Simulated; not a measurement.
## Ta2NF2 monolayer: a soft mode frozen in

Wanted: the energy along a soft mode of Ta2NF2 monolayer and the structure at the end.

Method: DFT PBE, scalar-relativistic, plane waves, PAW; PAW set soft_1.

### Step 1. Set-up

The cell holds 5 atoms: 1 N, 2 Ta and 2 F. Cell: a = 3.302 Å, b = 3.302 Å, c = 33.200 Å, α = 90.0°, β = 90.0°, γ = 120.0°. Vacuum lies along c.

### Step 2. The dispersion

The cell comes from relaxations at this level that are not shown. Stability and thermal properties need the whole zone. Linear response on a 6×6×1 q mesh gives force constants as far as a supercell of that size would.

Contents of input.yaml:

```yaml
crystal:
  lattice:
    - [3.3022391433, 0.0, 0.0]
    - [-1.6511195716, 2.8598229874, 0.0]
    - [0.0, 0.0, 33.2]
  atoms:
    - { symbol: "N", position: [0.0, 0.0, 0.3012048193] }
    - { symbol: Ta, position: [0.3333333333, 0.6666666667, 0.3310625351] }
    - { symbol: Ta, position: [0.6666666667, 0.3333333333, 0.2713471035] }
    - { symbol: F, position: [0.6666666667, 0.3333333333, 0.3711747579] }
    - { symbol: F, position: [0.3333333333, 0.6666666667, 0.2312348807] }
  periodic: [true, true, false]
kpoints:
  mp_grid: { grid: [12, 12, 1] }
hamiltonian:
  xc: pbe
  pseudopotentials: { kind: paw, paw: { folder: soft_1 } }
scf:
  occupations: { method: methfessel_paxton, width: 0.2 }
output:
  eigenvalues: true
phonons:
  method: dfpt
  qmesh: [6, 6, 1]
  temperatures: { t_max: 1000, t_step: 50 }
  qpath:
    path:
      - [0.0, 0.0, 0.0]
      - [0.5, 0.0, 0.0]
      - [0.33333333, 0.33333333, 0.0]
      - [0.0, 0.0, 0.0]
    npoints: 10
```

Launch:

```bash
$ dft run input.yaml --threads 8 --pin off --max-ram 16384MiB --backend cpu --events-out ev --progress --plain --runs-dir out
```

Numbers of over 12 decimals in the logs are rounded to 6 here.

The program printed:

```text
Warning: crystal.symmetry: narrowed to the stabiliser of the run's FFT grids — unitary ops 12 → 6. A phonons.method: dfpt run fills in the rows of the dynamical matrix that it does not solve by its symmetry operations, which is exact only for operations that map its FFT grids onto themselves: filled in by any other, the frequencies could depend on the order in which like atoms are typed, or, by more than the grids' own error, on where the crystal sits among the grids' points. Excluded: 6 operations. The run can therefore solve more perturbations, solve them on more k-points, or both, and cost more. [rest of the remark cut]
Engine: dft, aarch64-unknown-linux-gnu
Pseudopotentials: kind: paw
Pseudopotential: N, paw, valence charge 5, recommended cutoff 420 eV (normal), soft_1/N.paw
Pseudopotential: Ta, paw, valence charge 13, recommended cutoff 420 eV (normal), soft_1/Ta.paw
Pseudopotential: F, paw, valence charge 7, recommended cutoff 420 eV (normal), soft_1/F.paw
Functional definition: PBE
  parameter kappa = 0.804
  parameter beta = 0.066725
  exchange = pbe_x(kappa = kappa, mu = beta*pi^2/3)
  correlation = pbe_c(beta = beta)
Crystal: 5 atoms, lattice volume = 313.535 Å³
Basis set: ecut = 420 eV, 6243 PW (Γ), exchange–correlation on 48×48×450 points (8 copies of the dense FFT grid, shifted against one another)
Bands: 28, of which v1, the nominal top of the filled ones, is band 23 counted from 1 (22 counted from 0)
Symmetry: 12 space group operations
k-points: 19 of 144 (irreducible under 6 space group operations, time reversal used)
Non-local potential: N, projectors of the file, l = 0: 2, l = 1: 2, l = 2: 1
Non-local potential: Ta, projectors of the file, l = 0: 3, l = 1: 2, l = 2: 2, l = 3: 1
Non-local potential: F, projectors of the file, l = 0: 2, l = 1: 2, l = 2: 1
PAW form: soft (Blöchl's): semilocal exchange-correlation on the pseudo side does not see the compensation charge
PAW one-centre angular grid: N, 110 points (default); XC on 64 Gauss nodes
PAW one-centre angular grid: Ta, 590 points (default); XC on 64 Gauss nodes
PAW one-centre angular grid: F, 110 points (default); XC on 64 Gauss nodes
Initial density: superposition of atomic densities (neutral atoms: chi_scale 0, normalization atom)
Initial wavefunctions: pseudopotential atomic-orbital guess
Functional: x = pbe(κ = 0.804, μ = 0.219515), c = pbe(β = 0.066725)
SCF iter   1: F=—  HF=-21872.800392 eV  |F-HF|=—  |Δ(HF+E_count)|=         —  Δρ=5.56e-2  dr2=1.36e1  ethr=3.10e-3  ⟨swp⟩=10.3  Hψ=3547  notcnv=0
preconditioner: auto → LDOS  [metal: Δε(μ)=0.088 eV  Ē_g=10.245 eV  σ=0.200 eV  W_gap=0.36  n_scr=20 (ndim 8)  ℏωp=10.5 eV  f_vac=0.776  D(μ)=2.06/eV (n_scr^D=10)  β→1.0]
SCF iter   2: F=—  HF=-21870.732043 eV  |F-HF|=—  |Δ(HF+E_count)|=    2.07e0  S|Δr|=    0.00e0  Δρ=4.82e-2  dr2=5.36e0  ethr=3.10e-3  ⟨swp⟩=5.3  Hψ=1920  notcnv=0  defer=12
SCF iter   3: F=—  HF=-21869.347487 eV  |F-HF|=—  |Δ(HF+E_count)|=    1.38e0  S|Δr|=    0.00e0  Δρ=1.39e-2  dr2=3.99e-1  ethr=3.10e-3  ⟨swp⟩=4.4  Hψ=1691  notcnv=0  defer=9
SCF iter   4: F=—  HF=-21869.232464 eV  |F-HF|=—  |Δ(HF+E_count)|=   1.15e-1  S|Δr|=    0.00e0  Δρ=1.96e-3  dr2=1.14e-2  ethr=8.86e-4  ⟨swp⟩=2.9  Hψ=1101  notcnv=0  defer=9
SCF iter   5: F=—  HF=-21869.235108 eV  |F-HF|=—  |Δ(HF+E_count)|=   2.64e-3  S|Δr|=    0.00e0  Δρ=4.96e-4  dr2=8.64e-4  ethr=2.53e-5  ⟨swp⟩=3.3  Hψ=1307  notcnv=0  defer=9
SCF iter   6: F=—  HF=-21869.235058 eV  |F-HF|=—  |Δ(HF+E_count)|=   5.02e-5  S|Δr|=    0.00e0  Δρ=1.43e-4  dr2=3.94e-5  ethr=1.92e-6  ⟨swp⟩=3.6  Hψ=1228  notcnv=0  defer=9
SCF iter   7: F=—  HF=-21869.235105 eV  |F-HF|=—  |Δ(HF+E_count)|=   4.68e-5  S|Δr|=    0.00e0  Δρ=3.46e-5  dr2=3.62e-6  ethr=8.75e-8  ⟨swp⟩=4.0  Hψ=1371  notcnv=0  defer=9
SCF iter   8: F=—  HF=-21869.234926 eV  |F-HF|=—  |Δ(HF+E_count)|=   1.79e-4  S|Δr|=    0.00e0  Δρ=7.62e-6  dr2=2.35e-7  ethr=8.05e-9  ⟨swp⟩=3.3  Hψ=1245  notcnv=0  defer=9
SCF iter   9: F=—  HF=-21869.234926 eV  |F-HF|=—  |Δ(HF+E_count)|=   4.47e-7  S|Δr|=    0.00e0  Δρ=1.55e-6  dr2=6.47e-9  ethr=5.23e-10  ⟨swp⟩=3.5  Hψ=1225  notcnv=0  defer=9
SCF iter  10: F=—  HF=-21869.234926 eV  |F-HF|=—  |Δ(HF+E_count)|=   4.55e-8  S|Δr|=    0.00e0  Δρ=1.53e-7  dr2=6.54e-11  ethr=1.44e-11  ⟨swp⟩=3.7  Hψ=1279  notcnv=0  defer=9
SCF iter  11: F=-21869.234926 eV  HF=-21869.234926 eV  |F-HF|=3.64e-11  |Δ(HF+E_count)|=   1.25e-9  S|Δr|=    0.00e0  Δρ=4.17e-8  dr2=5.40e-12  ethr=1.00e-12  ⟨swp⟩=22.3  Hψ=5581  notcnv=0
SCF 1 converged in 11 iterations: F = -21869.234926 eV  dr2 = 5.40e-12
  greatest PAW one-centre occupation: 0.999 electrons in one spin orbital (limit 2), on the Ta atom at site 2 (counted from 0), in its partial waves of l = 0
phonons: the bands overlap, so this run is a metal and interpolates without the dipole-dipole term. If the crystal is really an insulator or semiconductor, its LO-TO splitting is missing
NSCF: frozen V_eff on 19 k-points
WARN: eigensolver did not converge (k=1): 1 band(s) unlocked after 2 eigensolves, warm-restarted (20 sweeps on the last) at ethr=1.72e-12 eV (storage-precision floor; scheduled 1.00e-12 eV) (lowest unlocked band 27, counted from 0; max residual 5.16e-5 eV among the unlocked bands, 5.16e-5 eV over every band; other slots of this pass that fall short are told together in one closing line; warning suppressed until the next SCF loop or pass starts)
WARN: eigensolver did not converge in 4 slots of this pass, the one above among them; of largest residual over every band (k=3): 1 band(s) unlocked (lowest unlocked band 27, counted from 0; max residual 2.18e-3 eV among the unlocked bands, 2.18e-3 eV over every band); of lowest unlocked band (k=1): band 27
NSCF: frozen V_eff on 43 k-points
DFPT response loops at q = (0, 0, 0) (fractional): preconditioner auto → none (partly filled bands, converged f_vac=0.785); β = 0.50; Broyden in place of MSR1
NSCF: frozen V_eff on 156 k-points
DFPT response loops at q = (0, 0.166667, 0) (fractional): mixed as the last ones told, above
NSCF: frozen V_eff on 156 k-points
DFPT response loops at q = (0, 0.333333, 0) (fractional): mixed as the last ones told, above
NSCF: frozen V_eff on 86 k-points
DFPT response loops at q = (0, -0.5, 0) (fractional): mixed as the last ones told, above
NSCF: frozen V_eff on 288 k-points
DFPT response loops at q = (0.166667, 0.166667, 0) (fractional): mixed as the last ones told, above
NSCF: frozen V_eff on 288 k-points
DFPT response loops at q = (0.166667, 0.333333, 0) (fractional): mixed as the last ones told, above
NSCF: frozen V_eff on 156 k-points
DFPT response loops at q = (0.333333, 0.333333, 0) (fractional): mixed as the last ones told, above
SCF converged after 11 iterations
Stability not checked: this state was not tested for a lower state beside it, because cold or Methfessel-Paxton smearing, or corrected tetrahedra, fill the levels in a way that the test cannot read (fill_not_monotonic; see scf.lower_state_search)
Free energy (F): -21869.234926 eV
Harris-Foulkes:  -21869.234926 eV  (|F-HF|=3.64e-11)
Internal energy: -21869.238580 eV  (E = F + TS)
E sigma→0 (E₀):  -21869.235839 eV
Entropy (-TS):   0.003654 eV (0.731 meV/atom)
Fermi energy:    -3.631480 eV
--- Per-component energies (eV) ---
  E_band       = -1158.911954
  E_kinetic    = 1316.420975
  E_local      = -128563.667354  (includes V_loc(G=0)·N_el)
  E_nonlocal   = 186.940989
  E_hartree    = 63506.809464
  E_xc         = -856.575575
  E_vxc        = -741.082597  (∫ρ·V_xc dr)
  E_paw        = -17146.852556  (= ΣΔE_a)
  E_vpaw       = -371.145727  (= ΣTr[D̂ρ^β])
  E_aug_tail   = 0.002468  (compensation charges beyond the density's cutoff)
  E_ewald      = 59687.683010
  E_smearing   = 0.003654  (= −TS)
  E_closure    = -0.000000  (closes the sum)
  Σ components = -21869.234926   (vs F -21869.234926, Δ=0.00e0)
--- Band table (eV; the first three rows and the last of 19) ---
  k-point 0: bands = [... 19 lower, -9.9953, -6.0444, -6.0444, -4.3226, -3.7445, -2.4378, -1.9890, -1.9890, ... 1 higher]
  k-point 1: bands = [... 19 lower, -9.9663, -6.2068, -5.9087, -4.1389, -3.4211, -2.6513, -2.4372, -2.0053, ... 1 higher]
  k-point 2: bands = [... 19 lower, -9.9462, -6.5309, -5.5274, -3.9715, -2.9479, -2.7529, -2.4866, -1.9666, ... 1 higher]
  k-point 18: bands = [... 19 lower, -10.1067, -5.2549, -5.2549, -5.1692, -1.5898, -1.5898, -1.2657, -0.4572, ... 1 higher]
--- Phonons (Γ-DFPT): 10 representative perturbations + reference (Σ response iterations 51) ---
  ASR residual: 6.146e-5 → 0.000e0 eV/Å²; symmetrization residual: 7.041e-6 eV/Å²
  The last average, over the group as it would stand without the narrowing to the FFT grids, took up to 4.148e-6 eV/Å² of the zone centre's force constants
  ASR residual per site (eV/Å²): 1.56e-5 6.15e-5 5.31e-5 3.47e-5 2.16e-5
  Γ frequencies (cm⁻¹): 0.00 0.00 0.00 105.08 105.08 179.66 179.66 195.44 195.44 228.06 343.36 359.18 425.94 608.53 608.53
--- Phonons (arbitrary-q DFPT): 7 irreducible q on the 6×6×1 mesh ---
  q = [0.0000, 0.0000, 0.0000] (star 1, of the zone-centre solve; hermiticity 5.18e-7, symmetrization 4.73e-11, taken by the last average 1.53e-7): -0.00 0.00 0.00 105.08 105.08 179.66 179.66 195.44 195.44 228.06 343.36 359.18 425.94 608.53 608.53
  q = [0.0000, 0.1667, 0.0000] (star 6, 15 solved perturbations on 78 of 144 k-point pairs; hermiticity 4.18e-7, symmetrization 1.29e-10, taken by the last average 4.25e-7): -66.28 -21.18 30.72 93.31 96.15 179.52 183.41 192.11 192.37 211.16 330.80 334.30 400.11 594.86 603.47
  q = [0.0000, 0.3333, 0.0000] (star 6, 15 solved perturbations on 78 of 144 k-point pairs; hermiticity 6.45e-7, symmetrization 1.24e-10, taken by the last average 6.40e-7): -72.93 -35.89 94.73 101.92 117.22 165.57 179.83 190.27 191.29 200.51 307.95 325.34 396.96 600.47 607.54
  q = [0.0000, -0.5000, 0.0000] (star 3, 15 solved perturbations on 43 of 144 k-point pairs; hermiticity 3.36e-6, symmetrization 2.94e-6, taken by the last average 5.65e-7): -122.48 -45.14 99.23 123.44 135.30 159.54 173.92 179.07 188.10 192.93 296.92 318.88 402.04 585.65 600.11
  q = [0.1667, 0.1667, 0.0000] (star 6, 10 solved perturbations in 1110 linear systems a pass and spin channel, the states on 144 of 144 k-point pairs; hermiticity 4.32e-7, symmetrization 1.51e-10, taken by the last average 4.67e-7): -75.93 -38.75 76.69 89.63 118.76 170.98 182.61 182.97 192.99 203.32 313.21 327.29 388.50 603.86 604.72
  q = [0.1667, 0.3333, 0.0000] (star 12, 15 solved perturbations on 144 of 144 k-point pairs: no pair is spared here; hermiticity 9.61e-7, symmetrization 0.00e0, taken by the last average 5.45e-7): -101.29 -82.59 63.15 119.96 144.19 167.79 173.56 176.60 184.04 194.23 302.36 317.36 396.20 593.36 604.78
  q = [0.3333, 0.3333, 0.0000] (star 2, 10 solved perturbations in 545 linear systems a pass and spin channel, the states on 78 of 144 k-point pairs; hermiticity 3.85e-7, symmetrization 6.54e-7, taken by the last average 5.30e-7): -95.19 -72.59 -72.59 140.98 140.98 161.02 168.28 181.70 181.70 189.25 310.45 310.45 396.08 606.60 606.60
  sum rule: each row above includes the acoustic sum rule's correction from the zone centre's row sums; it moved no ω² by more than (0.70 cm⁻¹)²
  mesh force constants: q→R imaginary residual 2.93e-18; ASR residual 6.146e-5 → 0.000e0 eV/Å²; symmetrization residual 1.776e-14 eV/Å²
  interpolated dispersion: 31 rows × 15 modes
  density of states and harmonic sums: on the 24×24×1 q-mesh, interpolated from the force constants of a 6×6×1 supercell (no non-analytic term)
  largest difference from the sums on the solved wave vectors: F 2.28e-2 eV, S 2.69e-5 and C_V 4.33e-6 eV/K
  zero-point energy: 0.213823 eV/cell   skipped modes (ω ≤ 0): 126, of them read as no rigid motion or as one in doubt: 123 (2.031e0 modes/cell left out, lowest -122.48 cm⁻¹)   left out of the sums: 1.36e-1 of the cell's modes: C_V's classical limit lies that fraction below 3 k_B per atom; for a crystal, a wire or a layer, F and S can be off by more, and a phonons.interpolated_qmesh denser along its periods is the remedy for the sampling
```

It took 18 min on 8 threads of Arm Neoverse V2, shared host; peak memory 3.1 GiB; 2.3 h of CPU time.

Numbers from this step:

* gap on the k-mesh: 0 eV
* sum-rule residual before enforcement: 6.15e-5 eV/Å²
* lowest frequency on the path: -122.5 cm⁻¹
* point group: -3m
* highest frequency on the path or at a solved wavevector: 608.5 cm⁻¹
* area per atom: 1.889 Å²
* highest optical mode at the zone centre (no LO-TO term): 608.5 cm⁻¹
* lowest optical zone-centre mode: 105.1 cm⁻¹
* lowest mode on the q mesh (acoustic modes at Γ apart): -122.5 cm⁻¹

Frequencies (cm⁻¹) solved at each irreducible wavevector; negative means imaginary. Frequencies by wavevector, by row:

```
q in reciprocal lattice units  star  mode 1  mode 2  mode 3  mode 4  mode 13  mode 14  mode 15
                        0 0 0     1       0       0       0   105.1    425.9    608.5    608.5
                   0 0.1667 0     6   -66.3   -21.2    30.7    93.3    400.1    594.9    603.5
                   0 0.3333 0     6   -72.9   -35.9    94.7   101.9      397    600.5    607.5
                     0 -0.5 0     3  -122.5   -45.1    99.2   123.4      402    585.6    600.1
              0.1667 0.1667 0     6   -75.9   -38.8    76.7    89.6    388.5    603.9    604.7
              0.1667 0.3333 0    12  -101.3   -82.6    63.1     120    396.2    593.4    604.8
              0.3333 0.3333 0     2   -95.2   -72.6   -72.6     141    396.1    606.6    606.6
```

Interpolated from a 6×6×1 q mesh. The phonon branches at the labelled points (cm⁻¹):

```csv
point,branch 1,branch 2,branch 3,branch 4,branch 12,branch 13,branch 14,branch 15
Γ,0,0,0,105,359,426,608,608
halfway,-57,-34,69,99,330,393,599,606
M,-122,-45,99,123,319,402,586,600
halfway,-107,-88,53,128,316,398,589,605
K,-95,-73,-73,141,310,396,607,607
halfway,-76,-39,77,90,327,388,604,605
Γ,0,0,0,105,359,426,608,608
```

Symmetry leaves 7 wavevectors to solve. The lowest mode among them, the acoustic zeros apart, lies at q = (0, -0.5, 0) and is imaginary, 122.5i cm⁻¹, so the energy falls along it.

### Step 3. The mode frozen in, largest atomic shift 0 Å

The mode followed lies at q = (0, -0.5, 0) with frequency 122.5i cm⁻¹, the softest among the wavevectors solved. At small amplitude the distorted cell has space group no. 11 by a symmetry search on the positions. The undistorted cell that holds it gives the zero of energy on the same k mesh.

System of this step: Ta2NF2 monolayer. The cell holds 10 atoms: 2 N, 4 Ta and 4 F. Cell: a = 3.302 Å, b = 5.720 Å, c = 33.200 Å, α = 90.0°, β = 90.0°, γ = 90.0°. It derives from Ta2NF2. Vacuum lies along c.

Contents of input.yaml:

```yaml
crystal:
  lattice:
    - [3.3022391433, 0.0, 0.0]
    - [0.0, 5.7196459749, 0.0]
    - [0.0, 0.0, 33.2]
  atoms:
    - { symbol: "N", position: [0.5, 0.5, 0.3012048193] }
    - { symbol: "N", position: [0.0, 0.0, 0.3012048193] }
    - { symbol: Ta, position: [0.0, 0.3333333333, 0.3310625351] }
    - { symbol: Ta, position: [0.5, 0.8333333333, 0.3310625351] }
    - { symbol: Ta, position: [0.5, 0.1666666667, 0.2713471035] }
    - { symbol: Ta, position: [1.0, 0.6666666667, 0.2713471035] }
    - { symbol: F, position: [0.5, 0.1666666667, 0.3711747579] }
    - { symbol: F, position: [1.0, 0.6666666667, 0.3711747579] }
    - { symbol: F, position: [0.0, 0.3333333333, 0.2312348807] }
    - { symbol: F, position: [0.5, 0.8333333333, 0.2312348807] }
  periodic: [true, true, false]
kpoints:
  mp_grid: { grid: [12, 6, 1] }
hamiltonian:
  xc: pbe
  pseudopotentials: { kind: paw, paw: { folder: soft_1 } }
scf:
  occupations: { method: methfessel_paxton, width: 0.2 }
output:
  forces: true
  stress: true
  eigenvalues: true
```

The program printed:

```text
[...]
Crystal: 10 atoms, lattice volume = 627.070 Å³
Basis set: ecut = 420 eV, 12287 PW (Γ), exchange–correlation on 48×80×450 points (8 copies of the dense FFT grid, shifted against one another)
Bands: 55, of which v1, the nominal top of the filled ones, is band 45 counted from 1 (44 counted from 0)
Symmetry: 8 space group operations
[...]
k-points: 28 of 72
[...]
k-point 1: bands = [... 41 lower, -6.2136, -5.9129, -4.1434, -3.7001, -3.6930, -3.4258, -2.6559, -2.4410, ... 6 higher]
  k-point 2: bands = [... 41 lower, -6.5375, -5.5317, -4.3078, -4.0472, -3.9767, -2.9525, -2.7570, -2.5799, ... 6 higher]
  k-point 27: bands = [... 41 lower, -7.4408, -3.4242, -3.4242, -3.3207, -3.3207, -2.6695, -2.6695, -1.8869, ... 6 higher]
  ° read free of the cell's end (the report's vacuum.weakly_bound_levels)
[key lines of the parts left out:]
SCF converged after 10 iterations
Free energy (F): -43738.477916 eV
Fermi energy:    -3.642088 eV
P = ½ c Tr σ = 0.0012 N/m
```

Wall time 12 s (8 threads); peak memory 2.2 GiB; 96 s of CPU time.

This step gave:

| Item | Value |
| --- | --- |
| energy from the undistorted cell | 0 meV/atom |

### Step 4. The mode frozen in, largest atomic shift 0.22 Å

The atoms are moved along the unstable eigenvector, the largest shift by 0.22 Å, with the cell fixed.

input.yaml, the sections that differ from step 3:

```yaml
crystal:
  lattice:
    - [3.3022391433, 0.0, 0.0]
    - [0.0, 5.7196459749, 0.0]
    - [0.0, 0.0, 33.2]
  atoms:
    - { symbol: "N", position: [0.5, 0.4907116275, 0.294774424] }
    - { symbol: "N", position: [0.0, 0.0092883725, 0.3076352146] }
    - { symbol: Ta, position: [0.0, 0.3464766875, 0.3308596976] }
    - { symbol: Ta, position: [0.5, 0.8201899792, 0.3312653725] }
    - { symbol: Ta, position: [0.5, 0.1535233125, 0.271549941] }
    - { symbol: Ta, position: [1.0, 0.6798100208, 0.2711442661] }
    - { symbol: F, position: [0.5, 0.1712274949, 0.3688053491] }
    - { symbol: F, position: [1.0, 0.6621058384, 0.3735441667] }
    - { symbol: F, position: [0.0, 0.3287725051, 0.2336042895] }
    - { symbol: F, position: [0.5, 0.8378941616, 0.2288654719] }
  periodic: [true, true, false]
# kpoints, hamiltonian, scf, output: as in step 3
```

The program printed:

```text
[...]
Crystal: 10 atoms, lattice volume = 627.070 Å³
Basis set: ecut = 420 eV, 12287 PW (Γ), exchange–correlation on 48×80×450 points (8 copies of the dense FFT grid, shifted against one another)
Bands: 55, of which v1, the nominal top of the filled ones, is band 45 counted from 1 (44 counted from 0)
Symmetry: 4 space group operations
[...]
k-points: 28 of 72
[...]
k-point 1: bands = [... 41 lower, -6.1658, -5.9118, -4.2775, -4.1209, -3.7718, -3.4019, -3.1343, -2.3831, ... 6 higher]
  k-point 2: bands = [... 41 lower, -6.4394, -5.5870, -4.5112, -4.4144, -4.0855, -3.1162, -2.7333, -2.5542, ... 6 higher]
  k-point 27: bands = [... 41 lower, -7.3060, -3.5982, -3.5982, -3.4668, -3.4668, -2.7869, -2.7869, -1.8290, ... 6 higher]
  ° read free of the cell's end (the report's vacuum.weakly_bound_levels)
[key lines of the parts left out:]
SCF converged after 10 iterations
Free energy (F): -43738.581055 eV
Fermi energy:    -3.755044 eV
P = ½ c Tr σ = -1.6341 N/m
```

Wall time 12 s (8 threads); peak memory 2.2 GiB.

This step gave:

```yaml
energy_from_the_undistorted_cell: -10.06 meV/atom
```

The energy, extrapolated to zero smearing, is -10.06 meV/atom against the undistorted cell.

(Continued in part 2 of 3.)

[Logs are printed without paths, hosts, clocks, repeated set-up lines and the standing remarks that a program may print on its own settings, such as how far it seeks lower states.]

[Hosts, paths, dates, database ids (printed as entryN), source tags and the programs' standing remarks are cut or masked in the printed files.]
